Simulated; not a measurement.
# Ab initio melt-quench of Bi3.2O66.1Te30.6 (124 atoms), part 6 of 7

Aim: cool Bi3.2O66.1Te30.6 (124 atoms) from the melt with forces from DFT, and see what structure freezes in.

Kohn-Sham DFT, PBE+D3(BJ), PAW (set soft_2, large core), plane waves.

The cell: 4 Bi, 82 O and 38 Te. Only the Γ point is sampled, in a cell whose shortest periodic width is 13 Å. No spin–orbit coupling is included.

So far, density (g/cm³): step 5 (distances and neighbours late in the run) 5.43; step 8 (structure statistics late in the run) 5.43; step 10 (distances and neighbours after relaxation) 5.63.

### Step 11. Single point of the relaxed cell

One more single point at the end of the walk gives the fuller output and checks the residual forces.

Contents of input.yaml:

```yaml
crystal:
  lattice:
    - [12.62633, -0.12054, -0.06162]
    - [-0.12054, 12.8051, -0.4633]
    - [-0.06162, -0.4633, 12.78139]
  atoms:
    - { symbol: Bi, position: [0.85546, 0.57155, 0.64609] }
    - { symbol: Bi, position: [0.68991, 0.2029, 0.86536] }
    - { symbol: Bi, position: [0.94451, 0.56246, 0.0386] }
    - { symbol: Bi, position: [0.89245, 0.08074, 0.33475] }
    - { symbol: O, position: [0.51233, 0.87629, 0.93953] }
    - { symbol: O, position: [0.43559, 0.46325, 0.05647] }
    - { symbol: O, position: [0.77856, 0.97924, 0.19368] }
    - { symbol: O, position: [0.25825, 0.33474, 0.12515] }
    - { symbol: O, position: [0.30547, 0.30269, 0.32395] }
    - { symbol: O, position: [0.61119, 0.95881, 0.76267] }
    - { symbol: O, position: [0.0786, 0.34138, 0.82767] }
    - { symbol: O, position: [0.06124, 0.70936, 0.17664] }
    - { symbol: O, position: [0.09105, 0.54022, 0.95599] }
    - { symbol: O, position: [0.57527, 0.2192, 0.3011] }
    - { symbol: O, position: [0.52255, 0.34124, 0.44722] }
    - { symbol: O, position: [0.03935, 0.05685, 0.11022] }
    - { symbol: O, position: [0.94016, 0.57456, 0.28798] }
    - { symbol: O, position: [0.88895, 0.40188, 0.60269] }
    - { symbol: O, position: [0.40469, 0.55366, 0.68657] }
    - { symbol: O, position: [0.03734, 0.45812, 0.13505] }
    - { symbol: O, position: [0.06614, 0.49975, 0.47817] }
    - { symbol: O, position: [0.34626, 0.74842, 0.9254] }
    - { symbol: O, position: [0.4047, 0.6284, 0.21518] }
    - { symbol: O, position: [0.82714, 0.95346, 0.7317] }
    - { symbol: O, position: [0.1759, 0.88681, 0.19942] }
    - { symbol: O, position: [0.18492, 0.24749, 0.48839] }
    - { symbol: O, position: [0.73548, 0.35756, 0.7924] }
    - { symbol: O, position: [0.93388, 0.52, 0.79475] }
    - { symbol: O, position: [0.70317, 0.48552, 0.4997] }
    - { symbol: O, position: [0.86986, 0.61885, 0.47806] }
    - { symbol: O, position: [0.71719, 0.29081, 0.03953] }
    - { symbol: O, position: [0.57007, 0.68856, 0.5662] }
    [... 86 atom lines left out ...]
    - { symbol: Te, position: [0.65742, 0.92309, 0.93027] }
    - { symbol: Te, position: [0.71104, 0.86187, 0.664] }
    - { symbol: Te, position: [0.92457, 0.37534, 0.81054] }
    - { symbol: Te, position: [0.20775, 0.70814, 0.24211] }
    - { symbol: Te, position: [0.30979, 0.44853, 0.70741] }
    - { symbol: Te, position: [0.95168, 0.32978, 0.48408] }
kpoints:
  mp_grid: { grid: [1, 1, 1] }
hamiltonian:
  xc: pbe
  pseudopotentials: { kind: paw, core: large }
  dispersion: d3bj
scf:
  occupations: { method: fermi_dirac, width: 0.05 }
output:
  forces: true
  stress: true
  populations: true
  dos:
    method: { smearing: { sigma: 0.15 } }
    de: 0.1
    projected: { site_lists: { Bi: [Bi], O: [O], Te: [Te] } }
  eigenvalues: true
  write_density: true
  write_potential: true
  volumetric_format: npy
  elf: true
```

On the command line:

```bash
dft run input.yaml --threads 32 --pin off --max-ram 143360MiB --backend cuda --events-out ev --progress --plain --runs-dir out
```

Numbers of over 12 decimals in the logs are rounded to 6 here.

The log of the run:

```text
[...]
GPU FFT provider: cuFFT
GPU libraries: cuBLAS 13.8.1, cuFFT 12.4.0, cuSOLVER 12.3.2
[...]
Crystal: 124 atoms, lattice volume = 2063.562 Å³
Basis set: ecut = 420 eV, 40363 PW (Γ), exchange–correlation on 180×180×180 points (8 copies of the dense FFT grid, shifted against one another)
Bands: 514, of which v1, the nominal top of the filled ones, is band 390 counted from 1 (389 counted from 0)
Symmetry: 1 space group operations
[...]
k-points: 1
[...]
GPU buffer pool allocated for 729000 grid points (all kernels)
[...]
SCF iter   1: F=—  HF=-284016.333732 eV  |F-HF|=—  |Δ(HF+E_count)|=         —  Δρ=9.10e-2  dr2=2.04e2  ethr=3.10e-3  ⟨swp⟩=7.0  Hψ=2453  notcnv=0
[...]
SCF iter  15: F=-283962.153142 eV  HF=-283962.153142 eV  |F-HF|=4.95e-9  |Δ(HF+E_count)|=   2.85e-8  Δρ=1.23e-6  dr2=3.13e-8  ethr=1.28e-11  ⟨swp⟩=22.0  Hψ=5626  notcnv=0
SCF 1 converged in 15 iterations: F = -283962.153142 eV  dr2 = 3.13e-8
[...]
SCF converged after 15 iterations
Free energy (F): -283962.153142 eV
[...]
Internal energy: -283962.153142 eV  (E = F + TS)
E sigma→0 (E₀):  -283962.153142 eV
Entropy (-TS):   -0.000001 eV (-0.000 meV/atom)
Fermi energy:    6.872800 eV
[...]
--- Forces (eV/Å), atoms counted from 1 ---
[... 124 lines of forces left out ...]
  max |Σ_I F_I| component: 7.69e-5 eV/Å
--- Stress (GPa, compression-positive) ---
       -0.013568      -0.010375      -0.001618
       -0.010375      -0.000955      -0.014139
       -0.001618      -0.014139      -0.004773
  P = ⅓ Tr σ = -0.0064 GPa (-0.064 kbar)
--- Band table (eV) ---
[... left out ...]
--- Löwdin populations: 124 sites ---
  site symbol       q [e]
[... 124 lines, one an atom, left out ...]
  spilling = 0.010420 (of n_electrons = 780.000000)
```

Wall time 2.7 s (1 × NVIDIA GB200 with 32 threads of Arm Neoverse V2, shared host); peak memory 1.4 GiB.

That memory is the host's; the program planned up to 5.7 GiB on the GPU.

Numbers from this run:

| Quantity | Value |
| --- | --- |
| free energy | -283962.1531 eV |
| free energy per atom | -2290.0174 eV/atom |
| SCF cycles | 15 |
| pressure | -0.006432 GPa |
| r.m.s. force component | 0.00811 eV/Å |
| longest force | 0.03815 eV/Å |
| Fermi energy | 6.873 eV |
| gap (highest filled to lowest empty level) | 1.529 eV |
| spilling of the projection | 0.01042 |

Löwdin charges by element (they lack the spilled electrons, 0.066 e an atom on average):

```
element  coordination  atoms  mean charge (e)  spread   least    most
     Bi           all      4             1.45  0.0274    1.41    1.49
      O           all     82           -0.823  0.0671  -0.883  -0.409
     Te           all     38             1.84   0.154   0.920    1.94
```

States in the cell by windows of 1 eV, zero at the Fermi level; some projections on atomic orbitals stand beside the total:

```
from (eV)  to (eV)  total    O p  Te p  O s  Te s
      -14      -13    8.3    2.5   0.2  0.8   4.7
      -13      -12   24.1    7.0   0.9  2.9  12.2
      -12      -11   26.8    7.1   1.3  4.0  12.2
      -11      -10   20.1    4.7   1.1  3.6   8.8
      -10       -9    4.2    0.7   0.3  0.9   1.7
       -9       -8   10.9    6.5   3.5  0.3   0.4
       -8       -7   52.2   32.1  16.5  1.4   1.3
       -7       -6   62.8   40.6  16.2  2.6   1.4
       -6       -5   61.2   42.7  12.5  2.7   1.4
       -5       -4   80.5   66.6   7.8  2.0   1.3
       -4       -3  115.9  104.6   5.2  1.0   2.2
       -3       -2   94.3   79.8   5.8  0.5   5.5
       -2       -1   12.6    9.5   1.3  0.1   1.3
       -1        0    2.0    0.7   1.2  0.0   0.0
        0        1    5.5    1.2   3.1  0.5   0.1
        1        2   48.3   10.7  27.8  4.1   0.7
        2        3   58.0   15.0  30.9  3.7   1.1
        3        4   58.5   17.1  29.4  2.2   1.5
```

Between -25 and -14 eV lie 204 more states.

Not all projections were asked for or kept, so they needn't add up to the total.

The levels nearest the highest filled one (over half full), pooled over k-points and spins:

```
level less the highest filled one (eV)  occupation
                                 -1.19           2
                                 -1.12           2
                                 -1.03           2
                                -0.946           2
                                -0.728           2
                                     0           2
                                  1.53           0
                                  1.66           0
                                  1.77           0
                                  1.80           0
                                  1.83           0
                                  1.86           0
```

Mean Löwdin charges: Bi +1.45, O -0.82, Te +1.84 e (they miss 1.0 % of the electrons, so they add up to more than the cell's charge). The largest share in the top eV of filled states is O p (65 % of the projected weight), and in the lowest eV of empty states Te p (61 % of the projected weight).

The surroundings of Bi3, one of the 4 Bi atoms, nearest first, numbered as they follow in the input and with coordinates relative to it.

```
 atom      x      y      z  distance (Å)  Löwdin charge (e)
  Bi3   0.00   0.00   0.00          0.00               1.43
  O13   1.86  -0.26  -1.05          2.15              -0.82
  O20   1.18  -1.39   1.28          2.23              -0.82
  O43  -0.40  -2.05  -0.91          2.28              -0.84
  O70   0.72   2.36  -0.99          2.66              -0.84
  O56  -1.95  -1.35   1.58          2.85              -0.84
  O12   1.45   1.80   1.69          2.86              -0.80
  O28  -0.11  -0.43  -3.10          3.13              -0.82
  O84  -1.11   2.66   1.25          3.14              -0.82
  O17  -0.07   0.04   3.18          3.18              -0.81
  O80  -3.33  -0.93  -0.89          3.57              -0.82
Te121  -0.22  -2.29  -2.83          3.64               1.91
 Te90   1.34  -1.26   3.16          3.66               1.89
 Te88  -3.14   1.17  -1.57          3.70               0.92
 Te99   3.32   0.87  -1.62          3.79               1.89
Te107  -1.15  -3.49   1.06          3.82               1.88
 Te87   2.67  -2.74  -0.89          3.92               1.94
Te109   0.74   3.63   1.35          3.94               1.89
```

[end of part 6 of 7]

[Logs are printed without paths, hosts, clocks, repeated set-up lines and the standing remarks that a program may print on its own settings, such as how far it seeks lower states.]

[Hosts, paths, dates, database ids (printed as entryN), source tags and the programs' standing remarks are cut or masked in the printed files.]
